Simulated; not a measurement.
**The stack of 1T-GeClI under 1T-ZrS2, shifted by a third of the diagonal between two gates**

How do the bands of the stack of 1T-GeClI under 1T-ZrS2, shifted by a third of the diagonal follow a displacement field between two gates?

Method: plane-wave DFT, PBEsol-D3(BJ), built-in PAW, in the first sound run; inputs show where later runs differ.

**1. Set-up**

The cell holds 6 atoms: 1 I, 1 Ge, 1 Cl, 2 S and 1 Zr. Its edges and angles: a = 3.682 Å, b = 3.682 Å, c = 26.502 Å, α = 90.0°, β = 90.0°, γ = 120.0°. Regions: layer 1: 1T-GeClI, 3 atoms (1 I, 1 Ge and 1 Cl); layer 2: 1T-ZrS2, 3 atoms (2 S and 1 Zr). Vacuum lies along c.

**2. Relaxing the slab**

The starting cell is a guess, so the in-plane lattice and the atoms are relaxed first, with the slab cut off from its images along the normal. The program lengthens the vector along the normal by itself, so c and the volume that it reports differ from the typed ones.

Contents of input.yaml:

```yaml
crystal:
  lattice:
    - [3.682135, 0.0, 0.0]
    - [-1.8410675, 3.1888224502, 0.0]
    - [0.0, 0.0, 26.5016042645]
  atoms:
    - { symbol: I, position: [0.6666666667, 0.3333333333, 0.3396020826] }
    - { symbol: Ge, position: [0.0, 0.0, 0.3926695471] }
    - { symbol: Cl, position: [0.3333333333, 0.6666666667, 0.4264194734] }
    - { symbol: S, position: [0.0, 0.0, 0.5415068458] }
    - { symbol: Zr, position: [0.3333333333, 0.6666666667, 0.6009523816] }
    - { symbol: S, position: [0.6666666667, 0.3333333333, 0.6603979174] }
  periodic: [true, true, false]
kpoints:
  mp_grid: { grid: [12, 12, 1] }
hamiltonian:
  xc: pbesol
  dispersion: d3bj
scf:
  occupations: { method: fermi_dirac, width: 0.05 }
  convergence: { dr2_threshold: 1.0e-09 }
relax:
  f_tol: 0.004
  max_steps: 90
  cell: {}
output:
  write_potential: true
  write_density: true
  volumetric_format: npy
```

Launch:

```
$ dft run input.yaml --threads 4 --pin off --max-ram 6144MiB --backend cpu --events-out ev --progress --plain --runs-dir out
```

Numbers of over 12 decimals in the logs are rounded to 6 here.

Output:

```text
Warning: crystal.periodic: the lattice vector that does not repeat stood 0.000° off the slab's normal, 26.502 Å along it as the deck builds it. The run solves the slab on a vector along the normal, 40.803 Å long, with every atom where it was (on the deck's vector they left 18.00 Å outside them, and the widest stretch free of ions among them is 3.05 Å). A fractional position that the run reports is one of the run's ce [...]
Warning: relax.cell: scf.convergence.dr2_threshold = 1e-9 eV is looser than the 1.75280044761e-10 eV advised for a relaxation that steers and ends on the stress (1e-10 eV for each atom of the cell: 6, times the square of relax.cell.stress_2d_tol = 0.05 N/m over 18.5 Å (the atoms' height at the walk's start and 5 Å past either face), 2.702e-2 GPa, over a crystal's default 0.05). What an SCF threshold leaves in a stress goes as its square root, and in the free energy as the threshold itself, and one threshold admits the most on a small cell: [figures from the program's tests cut] Set scf.convergence.dr2_threshold to 1.75280044761e-10 eV or tighter. [rest of the remark cut]
crystal.periodic: the lattice vector that does not repeat stood 0.000° off the slab's normal, 26.502 Å along it as the deck builds it. The run solves the slab on a vector along the normal, 40.803 Å long, with every atom where it was (on the deck's vector they left 18.00 Å outside them, and the widest stretch free of ions among them is 3.05 Å). A fractional position that the run reports is one of the run's cell, which [...]
Engine: dft, x86_64-unknown-linux-gnu
Pseudopotentials: kind: paw
Pseudopotential: I, paw, valence charge 17, recommended cutoff 420 eV (normal), I.paw
Pseudopotential: Ge, paw, valence charge 14, recommended cutoff 420 eV (normal), Ge.paw
Pseudopotential: Cl, paw, valence charge 7, recommended cutoff 420 eV (normal), Cl.paw
Pseudopotential: S, paw, valence charge 6, recommended cutoff 420 eV (normal), S.paw
Pseudopotential: Zr, paw, valence charge 12, recommended cutoff 420 eV (normal), Zr.paw
Functional definition: PBEsol
  exchange = pbesol_x
  correlation = pbesol_c
Crystal: 6 atoms, lattice volume = 479.098 Å³
Basis set: ecut = 420 eV, 9401 PW (Γ), exchange–correlation on 50×50×576 points (8 copies of the dense FFT grid, shifted against one another)
Bands: 38, of which v1, the nominal top of the filled ones, is band 31 counted from 1 (30 counted from 0)
Symmetry: 6 space group operations
Space group: P3m1 (ITA 156), of the structure as read, at distance tolerance 7.8e-5 Å
k-points: 19 of 144 (time reversal used)
Non-local potential: I, projectors of the file, l = 0: 2, l = 1: 2, l = 2: 2, l = 3: 2
Non-local potential: Ge, projectors of the file, l = 0: 2, l = 1: 2, l = 2: 3, l = 3: 1
Non-local potential: Cl, projectors of the file, l = 0: 2, l = 1: 2, l = 2: 2
Non-local potential: S, projectors of the file, l = 0: 2, l = 1: 2, l = 2: 2
Non-local potential: Zr, projectors of the file, l = 0: 3, l = 1: 2, l = 2: 2, l = 3: 2
PAW form: soft (Blöchl's): semilocal exchange-correlation on the pseudo side does not see the compensation charge
PAW frozen core: I, regenerated for the run's functional, and the local potential with it (the file was generated under x = pbe(κ = 0.804, μ = 0.219515), c = pbe(β = 0.066725))
PAW frozen core: Ge, regenerated for the run's functional, and the local potential with it (the file was generated under x = pbe(κ = 0.804, μ = 0.219515), c = pbe(β = 0.066725))
PAW frozen core: Cl, regenerated for the run's functional, and the local potential with it (the file was generated under x = pbe(κ = 0.804, μ = 0.219515), c = pbe(β = 0.066725))
PAW frozen core: S, regenerated for the run's functional, and the local potential with it (the file was generated under x = pbe(κ = 0.804, μ = 0.219515), c = pbe(β = 0.066725))
PAW frozen core: Zr, regenerated for the run's functional, and the local potential with it (the file was generated under x = pbe(κ = 0.804, μ = 0.219515), c = pbe(β = 0.066725))
PAW one-centre angular grid: I, 590 points (default); XC on 64 Gauss nodes
PAW one-centre angular grid: Ge, 590 points (default); XC on 64 Gauss nodes
PAW one-centre angular grid: Cl, 110 points (default); XC on 64 Gauss nodes
PAW one-centre angular grid: S, 110 points (default); XC on 64 Gauss nodes
PAW one-centre angular grid: Zr, 590 points (default); XC on 64 Gauss nodes
Initial density: superposition of atomic densities (neutral atoms: chi_scale 0, normalization atom), corrected by the library's trained network
Initial wavefunctions: pseudopotential atomic-orbital guess
Functional: x = pbesol(κ = 0.804, μ = 0.123457), c = pbesol(β = 0.046)
SCF iter   1: F=—  HF=-18649.707632 eV  |F-HF|=—  |Δ(HF+E_count)|=         —  Δρ=4.06e-3  dr2=8.79e-1  ethr=1.77e-3  ⟨swp⟩=16.5  Hψ=5184  notcnv=0  defer=4
preconditioner: auto → LDOS  [insulator: Δε(μ)=0.138 eV  Ē_g=8.888 eV  σ=0.050 eV  W_gap=0.56  n_scr=24 (ndim 8)  ℏωp=9.8 eV  f_vac=0.699  D(μ)=1.69/eV (n_scr^D=10)  ε∞_Penn≈2.2  β→1.0]
SCF iter   2: F=—  HF=-18649.690572 eV  |F-HF|=—  |Δ(HF+E_count)|=   1.71e-2  Δρ=3.69e-3  dr2=1.78e-1  ethr=1.42e-3  ⟨swp⟩=4.5  Hψ=1426  notcnv=0  defer=17
SCF iter   3: F=—  HF=-18649.656217 eV  |F-HF|=—  |Δ(HF+E_count)|=   3.44e-2  Δρ=6.47e-4  dr2=4.59e-3  ethr=2.87e-4  ⟨swp⟩=3.9  Hψ=1488  notcnv=0  defer=17
SCF iter   4: F=—  HF=-18649.655724 eV  |F-HF|=—  |Δ(HF+E_count)|=   4.93e-4  Δρ=2.38e-4  dr2=8.62e-4  ethr=7.40e-6  ⟨swp⟩=3.4  Hψ=1561  notcnv=0  defer=17
SCF iter   5: F=—  HF=-18649.655655 eV  |F-HF|=—  |Δ(HF+E_count)|=   6.92e-5  Δρ=8.01e-5  dr2=1.93e-5  ethr=1.39e-6  ⟨swp⟩=3.2  Hψ=1356  notcnv=0  defer=17
SCF iter   6: F=—  HF=-18649.655628 eV  |F-HF|=—  |Δ(HF+E_count)|=   2.72e-5  Δρ=2.79e-5  dr2=1.09e-5  ethr=3.11e-8  ⟨swp⟩=3.2  Hψ=1526  notcnv=0  defer=17
SCF iter   7: F=—  HF=-18649.655627 eV  |F-HF|=—  |Δ(HF+E_count)|=   6.31e-7  Δρ=7.75e-6  dr2=9.77e-7  ethr=1.76e-8  ⟨swp⟩=2.8  Hψ=1125  notcnv=0  defer=17
SCF iter   8: F=—  HF=-18649.655769 eV  |F-HF|=—  |Δ(HF+E_count)|=   1.42e-4  Δρ=2.52e-6  dr2=2.77e-8  ethr=1.58e-9  ⟨swp⟩=2.9  Hψ=1427  notcnv=0  defer=17
SCF iter   9: F=—  HF=-18649.655769 eV  |F-HF|=—  |Δ(HF+E_count)|=   4.97e-8  Δρ=6.71e-7  dr2=3.12e-9  ethr=4.47e-11  ⟨swp⟩=3.1  Hψ=1621  notcnv=0  defer=17
SCF iter  10: F=-18649.655769 eV  HF=-18649.655769 eV  |F-HF|=7.68e-9  |Δ(HF+E_count)|=   1.83e-8  Δρ=2.43e-7  dr2=3.08e-10  ethr=1.61e-12  ⟨swp⟩=12.5  Hψ=5678  notcnv=0
SCF 1 converged in 10 iterations: F = -18649.655769 eV  dr2 = 3.08e-10
[...]
relax step   4: F+E_penalty+E_count = -18652.37757708 eV  Δ(F+E_penalty+E_count) = -2.979e-1 eV  max|allowed force component| = 1.114e-1 eV/Å  Δτ_max = 0.2000 Å  P = -0.283 N/m  Ω = 495.083 Å³  energy of the carried Pulay correction = -5.688e-4 eV  fix = [c, alpha, beta]  reactions: c -0.000 N/m  (12 SCF iters, accepted)
[...]
relax step   5: F+E_penalty+E_count = -18652.37071591 eV  Δ(F+E_penalty+E_count) = +6.861e-3 eV  max|allowed force component| = 1.225e-1 eV/Å  Δτ_max = 0.1719 Å  P = -0.207 N/m  Ω = 494.383 Å³  energy of the carried Pulay correction = -5.443e-4 eV  fix = [c, alpha, beta]  (11 SCF iters, rejected (line search))
[...]
relax step   6: F+E_penalty+E_count = -18652.38141688 eV  Δ(F+E_penalty+E_count) = -3.840e-3 eV  max|allowed force component| = 1.238e-2 eV/Å  Δτ_max = 0.0797 Å  P = -0.027 N/m  Ω = 492.707 Å³  energy of the carried Pulay correction = -4.854e-4 eV  fix = [c, alpha, beta]  reactions: c -0.000 N/m  (11 SCF iters, accepted)
[...]
relax step   7: F+E_penalty+E_count = -18652.38163335 eV  Δ(F+E_penalty+E_count) = -2.165e-4 eV  max|allowed force component| = 5.340e-3 eV/Å  Δτ_max = 0.0132 Å  P = -0.006 N/m  Ω = 492.695 Å³  energy of the carried Pulay correction = -4.850e-4 eV  fix = [c, alpha, beta]  reactions: c -0.000 N/m  (9 SCF iters, accepted)
[...]
relax step   8: F+E_penalty+E_count = -18652.38163780 eV  Δ(F+E_penalty+E_count) = -4.450e-6 eV  max|allowed force component| = 1.781e-3 eV/Å  Δτ_max = 0.0022 Å  P = +0.001 N/m  Ω = 492.706 Å³  energy of the carried Pulay correction = -4.854e-4 eV  fix = [c, alpha, beta]  reactions: c +0.000 N/m  (8 SCF iters, accepted)
Initial wavefunctions: pseudopotential atomic-orbital guess (no wavefunctions were taken with the density)
iter 1 solved again at ethr=3.34e-7 eV; its pass at ethr=3.10e-3 eV (dr2=2.07e-4 eV) is discarded
SCF iter   1: F=—  HF=-18652.369445 eV  |F-HF|=—  |Δ(HF+E_count)|=         —  Δρ=2.76e-4  dr2=9.58e-6  ethr=3.34e-7  ⟨swp⟩=5.2  Hψ=7648  notcnv=0
preconditioner: auto → Resta (q_TF=auto, 1.931 Å⁻¹)  ε∞=2.3  [insulator: Δε(μ)=1.053 eV  Ē_g=8.428 eV  σ=0.050 eV  W_gap=1.00  n_scr=24 (ndim 8)  ℏωp=9.8 eV  f_vac=0.688  D(μ)=0.00/eV (n_scr^D=0)  ε∞_Penn≈2.3  vacuum switching on, ρ_ref=5.2e-3 e/Å³]
SCF iter   2: F=—  HF=-18652.377358 eV  |F-HF|=—  |Δ(HF+E_count)|=   7.91e-3  Δρ=1.39e-4  dr2=2.74e-6  ethr=1.55e-8  ⟨swp⟩=3.9  Hψ=1542  notcnv=0
SCF iter   3: F=—  HF=-18652.381516 eV  |F-HF|=—  |Δ(HF+E_count)|=   4.16e-3  Δρ=3.56e-5  dr2=4.87e-6  ethr=4.42e-9  ⟨swp⟩=3.7  Hψ=1425  notcnv=0
SCF iter   4: F=—  HF=-18652.381979 eV  |F-HF|=—  |Δ(HF+E_count)|=   4.63e-4  Δρ=1.20e-5  dr2=3.83e-7  ethr=4.42e-9  ⟨swp⟩=2.5  Hψ=995  notcnv=0
SCF iter   5: F=—  HF=-18652.382078 eV  |F-HF|=—  |Δ(HF+E_count)|=   9.93e-5  Δρ=3.50e-6  dr2=7.54e-8  ethr=6.18e-10  ⟨swp⟩=2.7  Hψ=1065  notcnv=0
SCF iter   6: F=—  HF=-18652.382093 eV  |F-HF|=—  |Δ(HF+E_count)|=   1.52e-5  Δρ=1.17e-6  dr2=3.24e-8  ethr=1.22e-10  ⟨swp⟩=2.8  Hψ=1065  notcnv=0
SCF iter   7: F=—  HF=-18652.382094 eV  |F-HF|=—  |Δ(HF+E_count)|=   1.23e-6  Δρ=4.75e-7  dr2=1.79e-9  ethr=5.23e-11  ⟨swp⟩=2.2  Hψ=942  notcnv=0
SCF iter   8: F=-18652.382095 eV  HF=-18652.382094 eV  |F-HF|=2.56e-8  |Δ(HF+E_count)|=   2.13e-7  Δρ=1.79e-7  dr2=2.06e-10  ethr=1.61e-12  ⟨swp⟩=14.8  Hψ=5713  notcnv=0
SCF 9 converged in 8 iterations: F = -18652.382095 eV  dr2 = 2.06e-10
relax step   9: F+E_penalty+E_count = -18652.38209451 eV  Δ(F+E_penalty+E_count) = -4.567e-4 eV  max|allowed force component| = 1.768e-3 eV/Å  Δτ_max = 0.0000 Å  P = +0.000 N/m  Ω = 492.706 Å³  fix = [c, alpha, beta]  reactions: c +0.000 N/m  stress off target by 4.39e-4 N/m on what of the cell is left free  SCF on the basis re-selected at this cell (its energy is not comparable with the rows above)  (8 SCF iters)
basis re-selected at this cell: Δ(F+E_penalty+E_count) = -4.567e-4 eV, ΔP = -0.001 N/m vs the last step (what re-selecting the basis moved, of the pressure what is left beyond the Pulay correction that the steps carried, after the strain that the cell walked since its last selection, with what the two solves' SCF thresholds leave and, on support functions, any second-order correction that the steps lacked; it is no m [...]
WARN: The input density's exchange-correlation potential varies sharply where the density is thin. Do not read a vacuum level from v_tot or v_xc, or from such a field of the output density. On a cell that repeats whose density bears no net charge and no dipole along the vacuum's axis use v_es (v_loc + v_h of the components); under efield.dipole_correction with no amplitude use v_es + v_field, which holds any external [...]
SCF converged after 8 iterations
Free energy (F): -18652.382095 eV
Harris-Foulkes:  -18652.382094 eV  (|F-HF|=2.56e-8)
Internal energy: -18652.382091 eV  (E = F + TS)
E sigma→0 (E₀):  -18652.382093 eV
Entropy (-TS):   -0.000004 eV (-0.001 meV/atom)
Fermi energy:    -5.264690 eV
--- Per-component energies (eV) ---
  E_band       = -1486.127641
  E_kinetic    = 1006.129370
  E_local      = -190288.939349  (includes V_loc(G=0)·N_el)
  E_nonlocal   = 490.312386
  E_hartree    = 94394.770163
  E_xc         = -661.534779
  E_vxc        = -680.093807  (∫ρ·V_xc dr)
  E_paw        = -11416.952279  (= ΣΔE_a)
  E_vpaw       = -803.076969  (= ΣTr[D̂ρ^β])
  E_aug_tail   = 0.000460  (compensation charges beyond the density's cutoff)
  E_ewald      = 87823.491289
  E_disp       = -1.357481  (pairwise vdW)
  E_core_change = 1.698129  (= ΣΔE_core)
  E_smearing   = -0.000004  (= −TS)
  E_closure    = 0.000000  (closes the sum)
  Σ components = -18652.382095   (vs F -18652.382095, Δ=0.00e0)
--- Forces (eV/Å), atoms counted from 1 ---
  atom   1  I     -0.00000000    -0.00000000    -0.00084156
  atom   2  Ge     0.00000000    -0.00000000     0.00135455
  atom   3  Cl     0.00000000     0.00000000    -0.00062269
  atom   4  S     -0.00000000    -0.00000000    -0.00062269
  atom   5  Zr    -0.00000000    -0.00000000     0.00176788
  atom   6  S      0.00000000     0.00000000    -0.00103630
  max |Σ_I F_I| component: 7.92e-7 eV/Å
--- 2D stress c σ (N/m, compression-positive) ---
        0.000439       0.000000       0.000000
        0.000000       0.000439      -0.000000
        0.000000      -0.000000       0.000000
  P = ½ c Tr σ = 0.0004 N/m
--- Band table (eV; the first three rows and the last of 19) ---
  k-point 0: bands = [... 27 lower, -6.1303, -6.0735, -5.9905, -5.9905, -4.4678, -4.4678, -3.3531, -2.9032, ... 3 higher]
  k-point 1: bands = [... 27 lower, -6.5041, -6.3303, -6.0941, -5.8574, -4.3737, -4.2220, -3.2431, -2.6892, ... 3 higher]
  k-point 2: bands = [... 27 lower, -6.6960, -6.3465, -6.3298, -5.8819, -4.3702, -3.7414, -3.1024, -2.8158, ... 3 higher]
  k-point 18: bands = [... 27 lower, -7.8360, -7.7273, -7.4419, -6.5616, -3.9111, -2.9211, -2.9102, -2.8210, ... 3 higher]
  the weakly bound empty levels are not read free of the cell's end (no_gap_told)
--- Relaxed structure (8 steps of the walk, 7 accepted, 1 SCFs on fresh bases) ---
  F+E_penalty+E_count = -18652.38209451 eV   max|allowed force component| = 1.768e-3 eV/Å   (the final SCF, on the basis selected at the relaxed cell)
  cell:  # Å, volume = 492.7063 Å³
    - [3.734063, 0, 0]
    - [-1.867031, 3.233793, 0]
    - [0, 0, 40.803209]
  atoms:
    - { symbol: I, position: [0.666667, 0.333333, 0.205265] }
    - { symbol: Ge, position: [-5.634411173428076e-19, -1.1268822346856146e-18, 0.252658] }
    - { symbol: Cl, position: [0.333333, 0.666667, 0.289248] }
    - { symbol: S, position: [1.495730853341856e-18, 2.9914617066837117e-18, 0.358025] }
    - { symbol: Zr, position: [0.333333, 0.666667, 0.392072] }
    - { symbol: S, position: [0.666667, 0.333333, 0.426251] }
```

Run time: 2.2 min. Hardware: 4 threads of AMD EPYC 7R43, shared host; peak memory 1.1 GiB; 8.5 min of CPU time.

Relaxation path:

```
step  energy less that of the first step (eV)  largest force component (eV/Å)  volume (Å³)
   1                                   0.0000                          5.4541       479.10
   2                                  -1.5467                          2.9455       484.05
   3                                  -2.4239                          1.6438       490.25
   4                                  -2.7218                          0.1114       495.08
   5                                  -2.7149                          0.1225       494.38
   6                                  -2.7256                          0.0124       492.71
   7                                  -2.7259                          0.0053       492.70
   8                                  -2.7259                          0.0018       492.71
  9*                                  -2.7263                          0.0018       492.71
```

Relaxation steps marked * repeat the geometry before them on a plane-wave basis chosen anew for their cell, so energy and pressure can jump there. Relaxation step 5 was tried and not accepted.

The run keeps the 6 symmetry operations that it works with, so distortions that break them were not tested.

```
cell as run  before  after  change
      a (Å)   3.682  3.734  +1.4 %
      b (Å)   3.682  3.734  +1.4 %
```

The atoms that moved most (Å, along periodic axes as changes of fractional coordinates times the final cell, across vacuum about the mean position):

```
atom     dx     dy      dz  length
  I1  0.000  0.000  -0.625   0.625
 Cl3  0.000  0.000   0.501   0.501
  S4  0.000  0.000   0.258   0.258
  S6  0.000  0.000  -0.109   0.109
 Ge2  0.000  0.000  -0.097   0.097
 Zr5  0.000  0.000   0.072   0.072
```

The relaxed structure:

```xyz
6
Lattice="3.7341 0.0000 0.0000 -1.8670 3.2338 0.0000 0.0000 0.0000 40.8032" Properties=species:S:1:pos:R:3
I     1.8670    1.0779    8.3755
Ge    0.0000    0.0000   10.3093
Cl    0.0000    2.1559   11.8023
S     0.0000    0.0000   14.6086
Zr    0.0000    2.1559   15.9978
S     1.8670    1.0779   17.3924
```

The lattice constant a goes from 3.682 to 3.734 Å.

(Part 1 of 4 ends here.)

[Logs are printed without paths, hosts, clocks, repeated set-up lines and the standing remarks that a program may print on its own settings, such as how far it seeks lower states.]

[Hosts, paths, dates, database ids (printed as entryN), source tags and the programs' standing remarks are cut or masked in the printed files.]

[Maps of the electrostatic potential energy from the program leave out the sawtooth potential of an applied field or a dipole correction, so their vacuum need not be flat; planar profiles and work functions include it.]
